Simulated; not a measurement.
# 2H-MoSSe monolayer in a perpendicular field

Aim: how the 2H-MoSSe monolayer screens a field along its normal, and what the field does to its bands. A positive field points along +c.

Main program and level: unnamed code; plane-wave DFT, PBE-D3(BJ), built-in PAW (set soft_1); PAW set soft_1.

### Step 1. Set-up

The cell holds 3 atoms: 1 Se, 1 Mo and 1 S. Its edges and angles: a = 3.250 Å, b = 3.250 Å, c = 37.793 Å, α = 90.0°, β = 90.0°, γ = 120.0°. Vacuum lies along c.

### Step 2. Relaxing the slab

The starting cell is a guess, so the in-plane lattice and the atoms are relaxed first, with the slab cut off from its images along the normal.

Contents of input.yaml:

```yaml
crystal:
  lattice:
    - [3.25, 0.0, 0.0]
    - [-1.625, 2.8145825623, 0.0]
    - [0.0, 0.0, 37.7930713787]
  atoms:
    - { symbol: Se, position: [0.3333333333, 0.6666666667, 0.4551098752] }
    - { symbol: Mo, position: [0.0, 0.0, 0.5029605897] }
    - { symbol: S, position: [0.3333333333, 0.6666666667, 0.5448901248] }
  periodic: [true, true, false]
kpoints:
  mp_grid: { grid: [12, 12, 1] }
hamiltonian:
  xc: pbe
  dispersion: d3bj
  pseudopotentials: { kind: paw, paw: { folder: soft_1 } }
scf:
  occupations: { method: fermi_dirac, width: 0.05 }
  convergence: { dr2_threshold: 1.0e-09 }
relax:
  f_tol: 0.004
  max_steps: 90
  cell: {}
output:
  write_potential: true
  write_density: true
  volumetric_format: npy
```

On the command line:

```bash
$ dft run input.yaml --threads 2 --pin off --max-ram 3072MiB --backend cpu --events-out ev --progress --plain --runs-dir out
```

Numbers of over 12 decimals in the logs are rounded to 6 here.

What it wrote:

```text
Warning: relax.cell: scf.convergence.dr2_threshold = 1e-9 eV is looser than the 1.67247982531e-10 eV advised for a relaxation that steers and ends on the stress (1e-10 eV for each atom of the cell: 3, times the square of relax.cell.stress_2d_tol = 0.05 N/m over 13.4 Å (the atoms' height at the walk's start and 5 Å past either face), 3.733e-2 GPa, over a crystal's default 0.05). What an SCF threshold leaves in a stress goes as its square root, and in the free energy as the threshold itself, and one threshold admits the most on a small cell: [figures from the program's tests cut] Set scf.convergence.dr2_threshold to 1.67247982531e-10 eV or tighter. [rest of the remark cut]
Engine: dft, x86_64-unknown-linux-gnu
Pseudopotentials: kind: paw
Pseudopotential: Se, paw, valence charge 16, recommended cutoff 420 eV (normal), soft_1/Se.paw
Pseudopotential: Mo, paw, valence charge 14, recommended cutoff 420 eV (normal), soft_1/Mo.paw
Pseudopotential: S, paw, valence charge 6, recommended cutoff 420 eV (normal), soft_1/S.paw
Functional definition: PBE
  parameter kappa = 0.804
  parameter beta = 0.066725
  exchange = pbe_x(kappa = kappa, mu = beta*pi^2/3)
  correlation = pbe_c(beta = beta)
Crystal: 3 atoms, lattice volume = 345.708 Å³
Basis set: ecut = 420 eV, 6895 PW (Γ), exchange–correlation on 48×48×512 points (8 copies of the dense FFT grid, shifted against one another)
Bands: 22, of which v1, the nominal top of the filled ones, is band 18 counted from 1 (17 counted from 0)
Symmetry: 6 space group operations
Space group: P3m1 (ITA 156), of the structure as read, at distance tolerance 7.0e-5 Å
k-points: 19 of 144 (time reversal used)
Non-local potential: Se, projectors of the file, l = 0: 2, l = 1: 2, l = 2: 3, l = 3: 1
Non-local potential: Mo, projectors of the file, l = 0: 3, l = 1: 2, l = 2: 2, l = 3: 1
Non-local potential: S, projectors of the file, l = 0: 2, l = 1: 2, l = 2: 1
PAW form: soft (Blöchl's): semilocal exchange-correlation on the pseudo side does not see the compensation charge
PAW one-centre angular grid: Se, 590 points (default); XC on 64 Gauss nodes
PAW one-centre angular grid: Mo, 590 points (default); XC on 64 Gauss nodes
PAW one-centre angular grid: S, 110 points (default); XC on 64 Gauss nodes
Initial density: superposition of atomic densities (neutral atoms: chi_scale 0, normalization atom)
Initial wavefunctions: pseudopotential atomic-orbital guess
Functional: x = pbe(κ = 0.804, μ = 0.219515), c = pbe(β = 0.066725)
SCF iter   1: F=—  HF=-11331.768029 eV  |F-HF|=—  |Δ(HF+E_count)|=         —  Δρ=3.35e-2  dr2=6.53e0  ethr=3.10e-3  ⟨swp⟩=17.0  Hψ=3760  notcnv=0
preconditioner: auto → Resta (q_TF=auto, 1.871 Å⁻¹)  ε∞=2.0  [insulator: Δε(μ)=1.384 eV  Ē_g=8.319 eV  σ=0.050 eV  W_gap=1.00  n_scr=22 (ndim 8)  ℏωp=8.5 eV  f_vac=0.801  D(μ)=0.00/eV (n_scr^D=0)  ε∞_Penn≈2.0  vacuum switching on, ρ_ref=5.0e-3 e/Å³]
SCF iter   2: F=—  HF=-11331.875128 eV  |F-HF|=—  |Δ(HF+E_count)|=   1.07e-1  Δρ=3.41e-2  dr2=1.33e1  ethr=3.10e-3  ⟨swp⟩=4.9  Hψ=1397  notcnv=0
SCF iter   3: F=—  HF=-11330.449313 eV  |F-HF|=—  |Δ(HF+E_count)|=    1.43e0  Δρ=9.09e-3  dr2=2.59e-1  ethr=3.10e-3  ⟨swp⟩=4.5  Hψ=1079  notcnv=0
SCF iter   4: F=—  HF=-11330.420585 eV  |F-HF|=—  |Δ(HF+E_count)|=   2.87e-2  Δρ=4.19e-3  dr2=3.20e-1  ethr=7.20e-4  ⟨swp⟩=3.9  Hψ=1004  notcnv=0
SCF iter   5: F=—  HF=-11330.402531 eV  |F-HF|=—  |Δ(HF+E_count)|=   1.81e-2  Δρ=2.58e-3  dr2=7.62e-2  ethr=7.20e-4  ⟨swp⟩=2.7  Hψ=605  notcnv=0
SCF iter   6: F=—  HF=-11330.395677 eV  |F-HF|=—  |Δ(HF+E_count)|=   6.85e-3  Δρ=8.57e-4  dr2=4.21e-3  ethr=2.12e-4  ⟨swp⟩=2.5  Hψ=649  notcnv=0
SCF iter   7: F=—  HF=-11330.396064 eV  |F-HF|=—  |Δ(HF+E_count)|=   3.87e-4  Δρ=3.45e-4  dr2=4.88e-4  ethr=1.17e-5  ⟨swp⟩=3.1  Hψ=846  notcnv=0
SCF iter   8: F=—  HF=-11330.395970 eV  |F-HF|=—  |Δ(HF+E_count)|=   9.41e-5  Δρ=1.21e-4  dr2=7.55e-5  ethr=1.36e-6  ⟨swp⟩=3.4  Hψ=872  notcnv=0
SCF iter   9: F=—  HF=-11330.395947 eV  |F-HF|=—  |Δ(HF+E_count)|=   2.34e-5  Δρ=4.89e-5  dr2=1.36e-5  ethr=2.10e-7  ⟨swp⟩=2.3  Hψ=683  notcnv=0
SCF iter  10: F=—  HF=-11330.395943 eV  |F-HF|=—  |Δ(HF+E_count)|=   3.86e-6  Δρ=1.72e-5  dr2=1.49e-6  ethr=3.78e-8  ⟨swp⟩=2.6  Hψ=673  notcnv=0
SCF iter  11: F=—  HF=-11330.395941 eV  |F-HF|=—  |Δ(HF+E_count)|=   1.94e-6  Δρ=1.84e-6  dr2=1.38e-8  ethr=4.14e-9  ⟨swp⟩=3.5  Hψ=900  notcnv=0
SCF iter  12: F=-11330.395941 eV  HF=-11330.395941 eV  |F-HF|=1.67e-9  |Δ(HF+E_count)|=   9.15e-9  Δρ=4.88e-7  dr2=9.61e-10  ethr=2.78e-12  ⟨swp⟩=12.1  Hψ=4079  notcnv=0
SCF 1 converged in 12 iterations: F = -11330.395941 eV  dr2 = 9.61e-10
  greatest PAW one-centre occupation: 1.000 electrons in one spin orbital (limit 2), on the Se atom at site 0 (counted from 0), in its partial waves of l = 2
relax step   1: F+E_penalty+E_count = -11330.39594095 eV  Δ(F+E_penalty+E_count) = +0.000e0 eV  max|allowed force component| = 1.536e0 eV/Å  Δτ_max = 0.0000 Å  P = -4.015 N/m  Ω = 345.708 Å³  fix = [c, alpha, beta]  reactions: c +0.000 N/m  (12 SCF iters, accepted)
Crystal: 3 atoms, lattice volume = 343.541 Å³
Basis set: ecut = 420 eV, 6859 PW (Γ), exchange–correlation on 48×48×512 points (8 copies of the dense FFT grid, shifted against one another)
Initial density: handed on by an earlier stage of this run
Initial wavefunctions: those handed on with the density
iter 1 solved again at ethr=4.71e-4 eV; its pass at ethr=3.10e-3 eV (dr2=1.69e-1 eV) is discarded
SCF iter   1: F=—  HF=-11330.371996 eV  |F-HF|=—  |Δ(HF+E_count)|=         —  Δρ=5.90e-3  dr2=1.71e-1  ethr=4.71e-4  ⟨swp⟩=2.1  Hψ=3723  notcnv=0
preconditioner: auto → Resta (q_TF=auto, 1.873 Å⁻¹)  ε∞=2.1  [insulator: Δε(μ)=1.110 eV  Ē_g=8.121 eV  σ=0.050 eV  W_gap=1.00  n_scr=22 (ndim 8)  ℏωp=8.5 eV  f_vac=0.817  D(μ)=0.00/eV (n_scr^D=0)  ε∞_Penn≈2.1  vacuum switching on, ρ_ref=4.8e-3 e/Å³]
SCF iter   2: F=—  HF=-11330.369132 eV  |F-HF|=—  |Δ(HF+E_count)|=   2.86e-3  Δρ=4.48e-3  dr2=1.74e-1  ethr=4.71e-4  ⟨swp⟩=4.4  Hψ=942  notcnv=0
SCF iter   3: F=—  HF=-11330.345667 eV  |F-HF|=—  |Δ(HF+E_count)|=   2.35e-2  Δρ=2.00e-3  dr2=1.24e-2  ethr=4.71e-4  ⟨swp⟩=3.6  Hψ=776  notcnv=0
SCF iter   4: F=—  HF=-11330.345514 eV  |F-HF|=—  |Δ(HF+E_count)|=   1.53e-4  Δρ=7.95e-4  dr2=1.09e-2  ethr=3.44e-5  ⟨swp⟩=3.6  Hψ=1001  notcnv=0
SCF iter   5: F=—  HF=-11330.344546 eV  |F-HF|=—  |Δ(HF+E_count)|=   9.68e-4  Δρ=3.45e-4  dr2=4.40e-4  ethr=3.04e-5  ⟨swp⟩=2.4  Hψ=557  notcnv=0
SCF iter   6: F=—  HF=-11330.344578 eV  |F-HF|=—  |Δ(HF+E_count)|=   3.22e-5  Δρ=1.50e-4  dr2=5.63e-5  ethr=1.22e-6  ⟨swp⟩=3.5  Hψ=843  notcnv=0
[...]
SCF iter   2: F=—  HF=-11330.536297 eV  |F-HF|=—  |Δ(HF+E_count)|=   1.37e-3  Δρ=2.76e-3  dr2=8.70e-2  ethr=1.86e-4  ⟨swp⟩=4.6  Hψ=927  notcnv=0
SCF iter   3: F=—  HF=-11330.526598 eV  |F-HF|=—  |Δ(HF+E_count)|=   9.70e-3  Δρ=1.39e-3  dr2=8.01e-3  ethr=1.86e-4  ⟨swp⟩=3.3  Hψ=651  notcnv=0
SCF iter   4: F=—  HF=-11330.527157 eV  |F-HF|=—  |Δ(HF+E_count)|=   5.59e-4  Δρ=8.37e-4  dr2=1.05e-2  ethr=2.22e-5  ⟨swp⟩=3.2  Hψ=940  notcnv=0
SCF iter   5: F=—  HF=-11330.526256 eV  |F-HF|=—  |Δ(HF+E_count)|=   9.01e-4  Δρ=3.19e-4  dr2=3.23e-4  ethr=2.22e-5  ⟨swp⟩=2.1  Hψ=530  notcnv=0
SCF iter   6: F=—  HF=-11330.526254 eV  |F-HF|=—  |Δ(HF+E_count)|=   1.72e-6  Δρ=1.21e-4  dr2=1.29e-4  ethr=8.97e-7  ⟨swp⟩=3.4  Hψ=880  notcnv=0
SCF iter   7: F=—  HF=-11330.526240 eV  |F-HF|=—  |Δ(HF+E_count)|=   1.37e-5  Δρ=2.84e-5  dr2=5.37e-6  ethr=3.58e-7  ⟨swp⟩=2.8  Hψ=730  notcnv=0
SCF iter   8: F=—  HF=-11330.526245 eV  |F-HF|=—  |Δ(HF+E_count)|=   4.69e-6  Δρ=6.20e-6  dr2=1.83e-7  ethr=1.49e-8  ⟨swp⟩=2.8  Hψ=740  notcnv=0
SCF iter   9: F=—  HF=-11330.526244 eV  |F-HF|=—  |Δ(HF+E_count)|=   1.47e-6  Δρ=1.55e-6  dr2=1.30e-8  ethr=5.08e-10  ⟨swp⟩=3.5  Hψ=845  notcnv=0
SCF iter  10: F=—  HF=-11330.526244 eV  |F-HF|=—  |Δ(HF+E_count)|=   3.83e-8  Δρ=3.73e-7  dr2=1.02e-9  ethr=2.78e-12  ⟨swp⟩=12.0  Hψ=4094  notcnv=0
SCF iter  11: F=-11330.526244 eV  HF=-11330.526244 eV  |F-HF|=4.29e-10  |Δ(HF+E_count)|=   2.31e-9  Δρ=1.31e-7  dr2=1.52e-10  ethr=2.78e-12  ⟨swp⟩=11.3  Hψ=2840  notcnv=0
SCF 3 converged in 11 iterations: F = -11330.526244 eV  dr2 = 1.52e-10
relax step   3: F+E_penalty+E_count = -11330.52624360 eV  Δ(F+E_penalty+E_count) = -1.303e-1 eV  max|allowed force component| = 2.611e-1 eV/Å  Δτ_max = 0.0697 Å  P = -0.613 N/m  Ω = 339.388 Å³  energy of the carried Pulay correction = +1.492e-4 eV  fix = [c, alpha, beta]  reactions: c +0.000 N/m  (11 SCF iters, accepted)
[...]
relax step   4: F+E_penalty+E_count = -11330.52952131 eV  Δ(F+E_penalty+E_count) = -3.278e-3 eV  max|allowed force component| = 4.649e-2 eV/Å  Δτ_max = 0.0156 Å  P = +0.086 N/m  Ω = 338.681 Å³  energy of the carried Pulay correction = +1.661e-4 eV  fix = [c, alpha, beta]  reactions: c +0.000 N/m  (9 SCF iters, accepted)
[...]
relax step   5: F+E_penalty+E_count = -11330.52959997 eV  Δ(F+E_penalty+E_count) = -7.866e-5 eV  max|allowed force component| = 5.356e-3 eV/Å  Δτ_max = 0.0025 Å  P = -0.012 N/m  Ω = 338.760 Å³  energy of the carried Pulay correction = +1.642e-4 eV  fix = [c, alpha, beta]  reactions: c +0.000 N/m  (7 SCF iters, accepted)
[...]
relax step   6: F+E_penalty+E_count = -11330.52960155 eV  Δ(F+E_penalty+E_count) = -1.577e-6 eV  max|allowed force component| = 1.495e-4 eV/Å  Δτ_max = 0.0003 Å  P = -0.000 N/m  Ω = 338.747 Å³  energy of the carried Pulay correction = +1.645e-4 eV  fix = [c, alpha, beta]  reactions: c +0.000 N/m  (6 SCF iters, accepted)
Initial wavefunctions: pseudopotential atomic-orbital guess (no wavefunctions were taken with the density)
iter 1 solved again at ethr=2.97e-7 eV; its pass at ethr=3.10e-3 eV (dr2=1.07e-4 eV) is discarded
SCF iter   1: F=—  HF=-11330.529399 eV  |F-HF|=—  |Δ(HF+E_count)|=         —  Δρ=1.17e-5  dr2=8.53e-8  ethr=2.97e-7  ⟨swp⟩=6.6  Hψ=5758  notcnv=0
eigensolver tolerance schedule: the retry pair's looser diagonalisation over-reported the residual by 1252.97 of it (diagonalisation noise at 0.14 of the residual, at the tolerance the schedule requests for it); recorded, not acted on — ethr = c·dr2/N_el stays at c = 1.0e-1
SCF iter   2: F=—  HF=-11330.529412 eV  |F-HF|=—  |Δ(HF+E_count)|=   1.33e-5  Δρ=5.73e-6  dr2=2.45e-8  ethr=2.37e-10  ⟨swp⟩=5.1  Hψ=1287  notcnv=0
SCF iter   3: F=—  HF=-11330.529412 eV  |F-HF|=—  |Δ(HF+E_count)|=   2.50e-8  Δρ=2.31e-6  dr2=3.74e-8  ethr=6.82e-11  ⟨swp⟩=3.0  Hψ=872  notcnv=0
SCF iter   4: F=—  HF=-11330.529412 eV  |F-HF|=—  |Δ(HF+E_count)|=   2.24e-9  Δρ=1.09e-6  dr2=7.73e-9  ethr=6.82e-11  ⟨swp⟩=3.3  Hψ=685  notcnv=0
SCF iter   5: F=-11330.529412 eV  HF=-11330.529412 eV  |F-HF|=6.73e-10  |Δ(HF+E_count)|=  8.04e-10  Δρ=2.70e-7  dr2=2.25e-10  ethr=2.78e-12  ⟨swp⟩=15.0  Hψ=4008  notcnv=0
SCF 7 converged in 5 iterations: F = -11330.529412 eV  dr2 = 2.25e-10
relax step   7: F+E_penalty+E_count = -11330.52941191 eV  Δ(F+E_penalty+E_count) = +1.896e-4 eV  max|allowed force component| = 1.616e-4 eV/Å  Δτ_max = 0.0000 Å  P = +0.002 N/m  Ω = 338.747 Å³  fix = [c, alpha, beta]  reactions: c +0.000 N/m  stress off target by 1.88e-3 N/m on what of the cell is left free  SCF on the basis re-selected at this cell (its energy is not comparable with the rows above)  (5 SCF iters)
basis re-selected at this cell: Δ(F+E_penalty+E_count) = +1.896e-4 eV, ΔP = +0.002 N/m vs the last step (what re-selecting the basis moved, of the pressure what is left beyond the Pulay correction that the steps carried, after the strain that the cell walked since its last selection, with what the two solves' SCF thresholds leave and, on support functions, any second-order correction that the steps lacked; it is no m [...]
WARN: The output density's exchange-correlation potential varies sharply where the density is thin. Do not read a vacuum level from v_tot or v_xc, or from such a field of the output density. On a cell that repeats whose density bears no net charge and no dipole along the vacuum's axis use v_es (v_loc + v_h of the components); under efield.dipole_correction with no amplitude use v_es + v_field, which holds any externa [...]
SCF converged after 5 iterations
Free energy (F): -11330.529412 eV
Harris-Foulkes:  -11330.529412 eV  (|F-HF|=6.73e-10)
Internal energy: -11330.529412 eV  (E = F + TS)
E sigma→0 (E₀):  -11330.529412 eV
Fermi energy:    -4.794265 eV
--- Per-component energies (eV) ---
  E_band       = -1096.582206
  E_kinetic    = 639.389729
  E_local      = -107780.195476  (includes V_loc(G=0)·N_el)
  E_nonlocal   = -171.648531
  E_hartree    = 53483.207877
  E_xc         = -350.801526
  E_vxc        = -393.579777  (∫ρ·V_xc dr)
  E_paw        = -5950.170785  (= ΣΔE_a)
  E_vpaw       = -356.962849  (= ΣTr[D̂ρ^β])
  E_aug_tail   = -0.000321  (compensation charges beyond the density's cutoff)
  E_ewald      = 48800.689871
  E_disp       = -1.000250  (pairwise vdW)
  E_smearing   = -0.000000  (= −TS)
  E_closure    = 0.000000  (closes the sum)
  Σ components = -11330.529412   (vs F -11330.529412, Δ=0.00e0)
--- Forces (eV/Å), atoms counted from 1 ---
  atom   1  Se     0.00000000    -0.00000000    -0.00016099
  atom   2  Mo    -0.00000000     0.00000000     0.00014752
  atom   3  S      0.00000000    -0.00000000     0.00001530
  max |Σ_I F_I| component: 1.83e-6 eV/Å
--- 2D stress c σ (N/m, compression-positive) ---
        0.001884       0.000000       0.000000
        0.000000       0.001884       0.000000
        0.000000       0.000000       0.000000
  P = ½ c Tr σ = 0.0019 N/m
--- Band table (eV; the first three rows and the last of 19) ---
  k-point 0: bands = [... 14 lower, -7.6119, -6.7579, -6.7579, -5.7051, -2.7310, -2.7310, -2.3967, -2.3967]
  k-point 1: bands = [... 14 lower, -7.7965, -6.8958, -6.6985, -5.7305, -2.9159, -2.8035, -2.6504, -2.4540]
  k-point 2: bands = [... 14 lower, -7.8203, -7.1266, -6.7660, -5.9136, -3.4738, -2.9970, -2.9031, -2.1593]
  k-point 18: bands = [... 14 lower, -9.0793, -8.5583, -7.7734, -5.6177, -3.9460, -2.8067, -2.2308, -0.8730]
  the weakly bound empty levels are not read free of the cell's end (no_gap_told)
--- Relaxed structure (6 steps of the walk, 5 accepted, 1 SCFs on fresh bases) ---
  F+E_penalty+E_count = -11330.52941191 eV   max|allowed force component| = 1.616e-4 eV/Å   (the final SCF, on the basis selected at the relaxed cell)
  cell:  # Å, volume = 338.7468 Å³
    - [3.217112, 0.0, 0.0]
    - [-1.608556, 2.786101, 0.0]
    - [0.0, 0.0, 37.7930713787]
  atoms:
    - { symbol: Se, position: [0.333333, 0.666667, 0.457310] }
    - { symbol: Mo, position: [0, -3.700743415524894e-17, 0.502535] }
    - { symbol: S, position: [0.333333, 0.666667, 0.543115] }
```

Run time: 36 s. Hardware: 2 threads of Intel Xeon Platinum 8559C (Emerald Rapids), shared host; peak memory 0.61 GiB; 70 s of CPU time.

Relaxation path:

| step | energy less that of the first step (eV) | largest force component (eV/Å) | volume (Å³) |
| --- | --- | --- | --- |
| 1 | 0.0000 | 1.5357 | 345.71 |
| 2 | 0.0514 | 2.5532 | 343.54 |
| 3 | -0.1303 | 0.2611 | 339.39 |
| 4 | -0.1336 | 0.0465 | 338.68 |
| 5 | -0.1337 | 0.0054 | 338.76 |
| 6 | -0.1337 | 0.0001 | 338.75 |
| 7* | -0.1335 | 0.0002 | 338.75 |

Relaxation steps marked * repeat the geometry before them on a plane-wave basis chosen anew for their cell, so energy and pressure can jump there. Relaxation step 2 was tried and not accepted.

The run keeps the 6 symmetry operations that it works with, so distortions that break them were not tested.

| cell as run | before | after | change |
| --- | --- | --- | --- |
| a (Å) | 3.250 | 3.217 | -1.0 % |
| b (Å) | 3.250 | 3.217 | -1.0 % |

The atoms that moved most (Å, along periodic axes as changes of fractional coordinates times the final cell, across vacuum about the mean position):

| atom | dx | dy | dz | length |
| --- | --- | --- | --- | --- |
| Se1 | 0.000 | 0.000 | 0.083 | 0.083 |
| S3 | 0.000 | 0.000 | -0.067 | 0.067 |
| Mo2 | 0.000 | 0.000 | -0.016 | 0.016 |

Final coordinates:

```cif
data_structure
_symmetry_space_group_name_H-M 'P 1'
_symmetry_Int_Tables_number 1
_cell_length_a 3.2171
_cell_length_b 3.2171
_cell_length_c 37.7931
_cell_angle_alpha 90.000
_cell_angle_beta 90.000
_cell_angle_gamma 120.000
_cell_volume 338.75
loop_
_atom_site_label
_atom_site_type_symbol
_atom_site_fract_x
_atom_site_fract_y
_atom_site_fract_z
_atom_site_occupancy
Se1 Se 0.33333 0.66667 0.45731 1
Mo2 Mo 0.00000 0.00000 0.50254 1
S3 S 0.33333 0.66667 0.54312 1
```

The lattice constant a goes from 3.250 to 3.217 Å.

(Continued in part 2 of 2.)

[Logs are printed without paths, hosts, clocks, repeated set-up lines and the standing remarks that a program may print on its own settings, such as how far it seeks lower states.]

[Hosts, paths, dates, database ids (printed as entryN), source tags and the programs' standing remarks are cut or masked in the printed files.]

[Maps of the electrostatic potential energy from the program leave out the sawtooth potential of an applied field or a dipole correction, so their vacuum need not be flat; planar profiles and work functions include it.]
